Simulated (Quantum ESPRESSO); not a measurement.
# Wannier-interpolated electron–phonon scattering in Pd (Fm-3m), part 2 of 4

Aim: the electron–phonon coupling and the phonon-limited resistivity of Pd (Fm-3m), by Wannier interpolation to fine meshes.

Quantum ESPRESSO 7.5; DFT PBEsol, scalar-relativistic, plane waves, PseudoDojo 0.4.1 norm-conserving pseudopotentials.

So far. Step 2 (Relaxation): The volume ends at 14.49 Å³ an atom, -1.8 % from the start. Step 3 (Ground state): The Fermi level lies at 20.12 eV and the pressure is -0.02 GPa.

In doubt: a PseudoDojo file used here is known to give poor structures and forces, which bears on pressures, cells, forces and phonons.

### 4. Phonons on the coarse mesh

ph.x gives the dynamical matrices and the changes of the potential on a coarse q mesh, which EPW interpolates.

Contents of ph.in:

```
phonons
&inputph
   prefix = 'x'
   outdir = './tmp'
   tr2_ph = 1.0d-14
   fildyn = 'x.dyn'
   fildvscf = 'dvscf'
   ldisp = .true.
   nq1 = 4
   nq2 = 4
   nq3 = 4
   alpha_mix(1) = 0.5
   amass(1) = 106.42
/
```

On the command line:

```bash
$ OMP_NUM_THREADS=1 mpirun -n 8 ph.x -nk 8 -in ph.in > ph.out
```

The log of the run:

```text
[banner, memory and clock lines left out]
Program PHONON v.7.5

     ./tmp/x.save/

     IMPORTANT: XC functional enforced from input :
     Exchange-correlation= PBESOL
                           (   1   4  10   8   0   0   0)
     Any further DFT definition will be discarded
     Please, verify this is what you really want

     G-vector sticks info

     Reading collected, re-writing distributed wavefunctions in ./tmp/

     Dynamical matrices for ( 4, 4, 4)  uniform grid of q-points
     (   8 q-points):
       N         xq(1)         xq(2)         xq(3)
       1   0.000000000   0.000000000   0.000000000
       2   0.176776695   0.176776695  -0.176776695
       3  -0.353553391  -0.353553391   0.353553391
       4   0.353553391   0.000000000   0.000000000
       5  -0.176776695  -0.530330086   0.530330086
       6   0.000000000  -0.353553391   0.353553391
       7  -0.707106781   0.000000000   0.000000000
       8  -0.707106781   0.353553391   0.000000000

     Number and degeneracy of irreps per q-point
       N         xq(1)         xq(2)         xq(3)   N irreps
       1   0.000000000   0.000000000   0.000000000       1
        3
       2   0.176776695   0.176776695  -0.176776695       2
        1   2
       3  -0.353553391  -0.353553391   0.353553391       2
        1   2
       4   0.353553391   0.000000000   0.000000000       2
        1   2
       5  -0.176776695  -0.530330086   0.530330086       3
     No degeneracy
       6   0.000000000  -0.353553391   0.353553391       3
     No degeneracy
       7  -0.707106781   0.000000000   0.000000000       2
        1   2
       8  -0.707106781   0.353553391   0.000000000       2
        1   2

     Saving dvscf to file. Distribute only q points, not irreducible representations.

     Calculation of q =    0.0000000   0.0000000   0.0000000

     phonons

     bravais-lattice index     =            0
     lattice parameter (alat)  =       5.1708  a.u.
     unit-cell volume          =      97.7596 (a.u.)^3
     number of atoms/cell      =            1
     number of atomic types    =            1
     kinetic-energy cut-off    =      82.0000  Ry
     charge density cut-off    =     328.0000  Ry
     convergence threshold     =      1.0E-14
     beta                      =       0.5000
     number of iterations used =            4
     Exchange-correlation= PBESOL
                           (   1   4  10   8   0   0   0)

     celldm(1)=    5.17080  celldm(2)=    0.00000  celldm(3)=    0.00000
     celldm(4)=    0.00000  celldm(5)=    0.00000  celldm(6)=    0.00000

     crystal axes: (cart. coord. in units of alat)
               a(1) = (  0.0000  0.7071  0.7071 )
               a(2) = (  0.7071  0.0000  0.7071 )
               a(3) = (  0.7071  0.7071  0.0000 )

     reciprocal axes: (cart. coord. in units 2 pi/alat)
               b(1) = ( -0.7071  0.7071  0.7071 )
               b(2) = (  0.7071 -0.7071  0.7071 )
               b(3) = (  0.7071  0.7071 -0.7071 )

     Atoms inside the unit cell:

     Cartesian axes

     site n.  atom      mass           positions (alat units)
        1  Pd    106.4200   tau(    1) = (    0.00000    0.00000    0.00000  )

     Computing dynamical matrix for
                    q = (   0.0000000   0.0000000   0.0000000 )

     49 Sym.Ops. (with q -> -q+G )

     G cutoff =  222.1419  (   9841 G-vectors)     FFT grid: ( 30, 30, 30)

     number of k points=    72  Marzari-Vanderbilt smearing, width (Ry)=  0.0200

     PseudoPot. # 1 for Pd read from file:
     ./pseudo/Pd.upf
     Pseudo is Norm-conserving + core correction, Zval = 18.0
     Using radial grid of 1238 points,  6 beta functions with:
                l(1) =   0
                l(2) =   0
                l(3) =   1
                l(4) =   1
                l(5) =   2
                l(6) =   2

     Mode symmetry, O_h (m-3m)  point group:

     Atomic displacements:
     There are    1 irreducible representations

     Representation     1      3 modes -  To be done

     Alpha used in Ewald sum =   2.8000

     Representation #   1 modes #   1   2   3

     Self-consistent Calculation

     Pert. #  1: Fermi energy shift (Ry) =     3.0292E-27     1.5673E-38
     Pert. #  2: Fermi energy shift (Ry) =    -1.8849E-26    -3.1347E-38
     Pert. #  3: Fermi energy shift (Ry) =     1.3598E-26    -7.8366E-39

      thresh= 1.000E-02 alpha_mix =  0.500 |ddv_scf|^2 =  1.746E-05

     Pert. #  1: Fermi energy shift (Ry) =    -2.3695E-26     3.6734E-39
     Pert. #  2: Fermi energy shift (Ry) =    -8.1856E-26    -3.1836E-39
     Pert. #  3: Fermi energy shift (Ry) =    -1.7233E-26    -1.2245E-39

      thresh= 4.178E-04 alpha_mix =  0.500 |ddv_scf|^2 =  5.078E-07

     Pert. #  1: Fermi energy shift (Ry) =     4.6818E-26    -2.9847E-40
     Pert. #  2: Fermi energy shift (Ry) =     1.4810E-26    -1.9132E-40
     Pert. #  3: Fermi energy shift (Ry) =     1.2117E-27     9.9488E-41

      thresh= 7.126E-05 alpha_mix =  0.500 |ddv_scf|^2 =  6.708E-09

     Pert. #  1: Fermi energy shift (Ry) =    -5.5670E-26     3.8265E-42
     Pert. #  2: Fermi energy shift (Ry) =     6.1931E-27    -6.1224E-41
     Pert. #  3: Fermi energy shift (Ry) =    -2.1205E-26     8.0356E-41

      thresh= 8.190E-06 alpha_mix =  0.500 |ddv_scf|^2 =  1.289E-10

     Pert. #  1: Fermi energy shift (Ry) =    -2.7869E-26     9.0879E-42
     Pert. #  2: Fermi energy shift (Ry) =    -1.1713E-26     6.6963E-42
     Pert. #  3: Fermi energy shift (Ry) =    -1.2319E-26    -8.1313E-42

      thresh= 1.135E-06 alpha_mix =  0.500 |ddv_scf|^2 =  1.001E-12

     Pert. #  1: Fermi energy shift (Ry) =    -4.3251E-26    -3.2884E-43
     Pert. #  2: Fermi energy shift (Ry) =     1.0097E-26     5.9789E-44
     Pert. #  3: Fermi energy shift (Ry) =    -9.2896E-27     2.9894E-43

      thresh= 1.000E-07 alpha_mix =  0.500 |ddv_scf|^2 =  7.889E-14

     Pert. #  1: Fermi energy shift (Ry) =     2.2753E-26    -3.2884E-43
     Pert. #  2: Fermi energy shift (Ry) =    -3.5947E-26    -1.1958E-43
     Pert. #  3: Fermi energy shift (Ry) =    -5.2507E-27    -1.1958E-43

      thresh= 2.809E-08 alpha_mix =  0.500 |ddv_scf|^2 =  2.427E-16

     End of self-consistent calculation

     Convergence has been achieved

     Number of q in the star =    1
     List of q in the star:
          1   0.000000000   0.000000000   0.000000000

     Diagonalizing the dynamical matrix

     q = (    0.000000000   0.000000000   0.000000000 )

 **************************************************************************
     freq (    1) =      -0.636690 [THz] =     -21.237692 [cm-1]
     freq (    2) =      -0.636690 [THz] =     -21.237692 [cm-1]
     freq (    3) =      -0.636690 [THz] =     -21.237692 [cm-1]
[...]
thresh= 7.955E-06 alpha_mix =  0.500 |ddv_scf|^2 =  2.423E-10

      thresh= 1.557E-06 alpha_mix =  0.500 |ddv_scf|^2 =  4.802E-12

      thresh= 2.191E-07 alpha_mix =  0.500 |ddv_scf|^2 =  1.496E-14

      thresh= 1.223E-08 alpha_mix =  0.500 |ddv_scf|^2 =  1.920E-15

     End of self-consistent calculation

     Convergence has been achieved

     Representation #   2 modes #   2   3

     Self-consistent Calculation

      thresh= 1.000E-02 alpha_mix =  0.500 |ddv_scf|^2 =  8.344E-05

[...]
End of self-consistent calculation

     Convergence has been achieved

     Number of q in the star =    3
     List of q in the star:
          1  -0.707106781  -0.000000000   0.000000000
          2   0.000000000  -0.000000000  -0.707106781
          3  -0.000000000  -0.707106781   0.000000000

     Diagonalizing the dynamical matrix

     q = (   -0.707106781   0.000000000   0.000000000 )

 **************************************************************************
     freq (    1) =       4.910458 [THz] =     163.795245 [cm-1]
     freq (    2) =       4.910458 [THz] =     163.795245 [cm-1]
     freq (    3) =       6.939086 [THz] =     231.462996 [cm-1]
 **************************************************************************

     Mode symmetry, D_4h(4/mmm) point group:

     freq (   1-   2) =        163.8  [cm-1]   --> E_u  X_5' M_5'
     freq (   3-   3) =        231.5  [cm-1]   --> A_2u X_4' M_4'

     Calculation of q =   -0.7071068   0.3535534   0.0000000

     G-vector sticks info

     Title:
     phonons

     bravais-lattice index     =            0
     lattice parameter (alat)  =       5.1708  a.u.
     unit-cell volume          =      97.7596 (a.u.)^3
     number of atoms/cell      =            1
     number of atomic types    =            1
     number of electrons       =        18.00
     number of Kohn-Sham states=           13
     kinetic-energy cutoff     =      82.0000  Ry
     charge density cutoff     =     328.0000  Ry
     Exchange-correlation= PBESOL
                           (   1   4  10   8   0   0   0)

     celldm(1)=   5.170805  celldm(2)=   0.000000  celldm(3)=   0.000000
     celldm(4)=   0.000000  celldm(5)=   0.000000  celldm(6)=   0.000000

     crystal axes: (cart. coord. in units of alat)
               a(1) = (   0.000000   0.707107   0.707107 )
               a(2) = (   0.707107   0.000000   0.707107 )
               a(3) = (   0.707107   0.707107   0.000000 )

     reciprocal axes: (cart. coord. in units 2 pi/alat)
               b(1) = ( -0.707107  0.707107  0.707107 )
               b(2) = (  0.707107 -0.707107  0.707107 )
               b(3) = (  0.707107  0.707107 -0.707107 )

     PseudoPot. # 1 for Pd read from file:
     ./pseudo/Pd.upf
     Pseudo is Norm-conserving + core correction, Zval = 18.0
     Using radial grid of 1238 points,  6 beta functions with:
[...]
l(5) =   2
                l(6) =   2

     atomic species   valence    mass     pseudopotential
     Pd               18.00   106.42000     Pd( 1.00)

     48 Sym. Ops., with inversion, found

   Cartesian axes

     site n.     atom                  positions (alat units)
         1        Pd     tau(   1) = (   0.0000000   0.0000000   0.0000000  )

     number of k points=   524  Marzari-Vanderbilt smearing, width (Ry)=  0.0200

     Number of k-points >= 100: set verbosity='high' to print them.

     Dense  grid:     9841 G-vectors     FFT dimensions: (  30,  30,  30)

     The potential is recalculated from file :
     ./tmp/_ph0/x.q_8/x.save/charge-density

     Starting wfcs are    9 atomic +    4 random wfcs

     Band Structure Calculation
     Davidson diagonalization with overlap

     ethr =  5.56E-11,  avg # of iterations = 14.1

     End of band structure calculation

     Number of k-points >= 100: set verbosity='high' to print the bands.

     the Fermi energy is    20.1249 ev

     Writing config to output data dir ./tmp/_ph0/x.q_8/x.save/ :
     XML data file

     phonons

     bravais-lattice index     =            0
     lattice parameter (alat)  =       5.1708  a.u.
     unit-cell volume          =      97.7596 (a.u.)^3
     number of atoms/cell      =            1
     number of atomic types    =            1
     kinetic-energy cut-off    =      82.0000  Ry
     charge density cut-off    =     328.0000  Ry
     convergence threshold     =      1.0E-14
     beta                      =       0.5000
     number of iterations used =            4
     Exchange-correlation= PBESOL
                           (   1   4  10   8   0   0   0)

     celldm(1)=    5.17080  celldm(2)=    0.00000  celldm(3)=    0.00000
     celldm(4)=    0.00000  celldm(5)=    0.00000  celldm(6)=    0.00000

     crystal axes: (cart. coord. in units of alat)
               a(1) = (  0.0000  0.7071  0.7071 )
               a(2) = (  0.7071  0.0000  0.7071 )
               a(3) = (  0.7071  0.7071  0.0000 )

     reciprocal axes: (cart. coord. in units 2 pi/alat)
               b(1) = ( -0.7071  0.7071  0.7071 )
               b(2) = (  0.7071 -0.7071  0.7071 )
               b(3) = (  0.7071  0.7071 -0.7071 )

     Atoms inside the unit cell:

     Cartesian axes

     site n.  atom      mass           positions (alat units)
        1  Pd    106.4200   tau(    1) = (    0.00000    0.00000    0.00000  )

     Computing dynamical matrix for
                    q = (  -0.7071068   0.3535534   0.0000000 )

      8 Sym.Ops. (no q -> -q+G )

     G cutoff =  222.1419  (   9841 G-vectors)     FFT grid: ( 30, 30, 30)

     number of k points=   524  Marzari-Vanderbilt smearing, width (Ry)=  0.0200

     PseudoPot. # 1 for Pd read from file:
     ./pseudo/Pd.upf
     Pseudo is Norm-conserving + core correction, Zval = 18.0
     Using radial grid of 1238 points,  6 beta functions with:
                l(1) =   0
                l(2) =   0
                l(3) =   1
                l(4) =   1
                l(5) =   2
                l(6) =   2

     Mode symmetry, D_2d (-42m) point group:

     Atomic displacements:
     There are    2 irreducible representations

     Representation     1      1 modes -  To be done

     Representation     2      2 modes -  To be done

     Alpha used in Ewald sum =   2.8000

     Representation #   1 mode #   1

     Self-consistent Calculation

[...]
End of self-consistent calculation

     Convergence has been achieved

     Representation #   2 modes #   2   3

     Self-consistent Calculation

      thresh= 1.000E-02 alpha_mix =  0.500 |ddv_scf|^2 =  2.504E-04

      thresh= 1.582E-03 alpha_mix =  0.500 |ddv_scf|^2 =  1.138E-05

      thresh= 3.373E-04 alpha_mix =  0.500 |ddv_scf|^2 =  9.468E-08

      thresh= 3.077E-05 alpha_mix =  0.500 |ddv_scf|^2 =  3.171E-09

      thresh= 5.631E-06 alpha_mix =  0.500 |ddv_scf|^2 =  2.735E-11

      thresh= 5.230E-07 alpha_mix =  0.500 |ddv_scf|^2 =  1.113E-12

      thresh= 1.055E-07 alpha_mix =  0.500 |ddv_scf|^2 =  5.926E-14

      thresh= 2.434E-08 alpha_mix =  0.500 |ddv_scf|^2 =  1.523E-15

     End of self-consistent calculation

     Convergence has been achieved

     Number of q in the star =    6
     List of q in the star:
          1  -0.707106781   0.353553391  -0.000000000
          2   0.707106781   0.000000000   0.353553391
          3   0.707106781  -0.000000000  -0.353553391
          4   0.707106781  -0.353553391   0.000000000
          5   0.353553391  -0.000000000  -0.707106781
          6  -0.353553391  -0.000000000   0.707106781

     Diagonalizing the dynamical matrix

     q = (   -0.707106781   0.353553391   0.000000000 )

 **************************************************************************
     freq (    1) =       4.335764 [THz] =     144.625521 [cm-1]
     freq (    2) =       5.839495 [THz] =     194.784581 [cm-1]
     freq (    3) =       5.839495 [THz] =     194.784581 [cm-1]
 **************************************************************************

     Mode symmetry, D_2d (-42m) point group:

     freq (   1-   1) =        144.6  [cm-1]   --> B_2  X_3  W_2
     freq (   2-   3) =        194.8  [cm-1]   --> E    X_5  W_3
```

Run time: 9.9 min. Hardware: 8 MPI ranks of Arm Neoverse V2, shared host; 79 min of CPU time.

Numbers from this step:

| Item | Value |
| --- | --- |
| lowest frequency off the zone centre | 69.36 cm⁻¹ |
| largest magnitude of the acoustic modes at the zone centre, before the sum rule | 21.24 cm⁻¹ |

Frequencies at the irreducible wavevectors:

```
  q1    q2     q3  star  mode 1 (cm⁻¹)  mode 2 (cm⁻¹)  mode 3 (cm⁻¹)
   0     0      0     1          -21.2          -21.2          -21.2
   0     0   0.25     8           69.4           69.4          166.1
   0     0    0.5     4            115            115            238
   0  0.25   0.25     6          106.4          106.4          163.2
   0  0.25    0.5    24            136            149          217.7
   0  0.25  -0.25    12           98.9            150          204.3
   0   0.5    0.5     3          163.8          163.8          231.5
0.25   0.5  -0.25     6          144.6          194.8          194.8
```

The lowest mode off the zone centre lies at 69.4 cm⁻¹ and the highest of all solved modes at 238 cm⁻¹, so the solved wavevectors are stable. The acoustic modes at the centre lie within 21 cm⁻¹ of zero before the sum rule is imposed.

### 5. Bands for the check

Bands on a path serve later as the test of the Wannier interpolation; inside the frozen window, points that lie on the coarse mesh match by construction, and those between them test it.

Contents of bands.in:

```
&control
   calculation = 'bands'
   prefix = 'x'
   outdir = './tmp'
   pseudo_dir = './pseudo'
   verbosity = 'high'
/
&system
   ibrav = 0
   nat = 1
   ntyp = 1
   ecutwfc = 82.0
   occupations = 'smearing'
   smearing = 'mv'
   degauss = 0.02
   nbnd = 32
/
&electrons
   conv_thr = 1.0d-10
/
ATOMIC_SPECIES
 Pd    106.4200  Pd.upf
CELL_PARAMETERS angstrom
     0.000000000    1.934836600    1.934836600
     1.934836600    0.000000000    1.934836600
     1.934836600    1.934836600    0.000000000
ATOMIC_POSITIONS crystal
 Pd     0.000000000   0.000000000   0.000000000
K_POINTS crystal
45
 0.37500000 0.37500000 0.75000000 0.02222222
 0.35000000 0.35000000 0.70000000 0.02222222
 0.32500000 0.32500000 0.65000000 0.02222222
 0.30000000 0.30000000 0.60000000 0.02222222
[the list of k-points goes on]
```

On the command line:

```bash
$ OMP_NUM_THREADS=1 mpirun -n 8 pw.x -nk 8 -in bands.in > bands.out
```

The log of the run:

```text
[banner, memory and clock lines left out]
[...]
number of Kohn-Sham states=           32
```

Elapsed: 2.8 s, on 8 MPI ranks; 21 s of CPU time.

### 6. States on the coarse mesh

Wannier functions need the states on a full uniform k mesh, and the couplings need it to be a multiple of the q mesh.

Contents of nscf.in:

```
&control
   calculation = 'nscf'
   prefix = 'x'
   outdir = './tmp'
   pseudo_dir = './pseudo'
   verbosity = 'high'
/
&system
   ibrav = 0
   nat = 1
   ntyp = 1
   ecutwfc = 82.0
   occupations = 'smearing'
   smearing = 'mv'
   degauss = 0.02
   nbnd = 32
/
&electrons
   conv_thr = 1.0d-11
/
ATOMIC_SPECIES
 Pd    106.4200  Pd.upf
CELL_PARAMETERS angstrom
     0.000000000    1.934836600    1.934836600
     1.934836600    0.000000000    1.934836600
     1.934836600    1.934836600    0.000000000
ATOMIC_POSITIONS crystal
 Pd     0.000000000   0.000000000   0.000000000
K_POINTS crystal
512
 0.00000000 0.00000000 0.00000000 0.00195312
 0.00000000 0.00000000 0.12500000 0.00195312
 0.00000000 0.00000000 0.25000000 0.00195312
 0.00000000 0.00000000 0.37500000 0.00195312
[the list of k-points goes on]
```

On the command line:

```bash
$ OMP_NUM_THREADS=1 mpirun -n 8 pw.x -nk 8 -in nscf.in > nscf.out
```

The log of the run:

```text
[banner, memory and clock lines left out]
[...]
number of Kohn-Sham states=           32
     the Fermi energy is    20.1889 ev
```

It took 24 s on 8 MPI ranks.

Numbers from this step:

* Fermi energy: 20.19 eV

[end of part 2 of 4]

[The logs of pw.x and epw.x are selected lines.]

[Logs are printed without paths, hosts, clocks, repeated set-up lines and the standing remarks that a program may print on its own settings, such as how far it seeks lower states.]

[Hosts, paths, dates, database ids (printed as entryN), source tags and the programs' standing remarks are cut or masked in the printed files.]
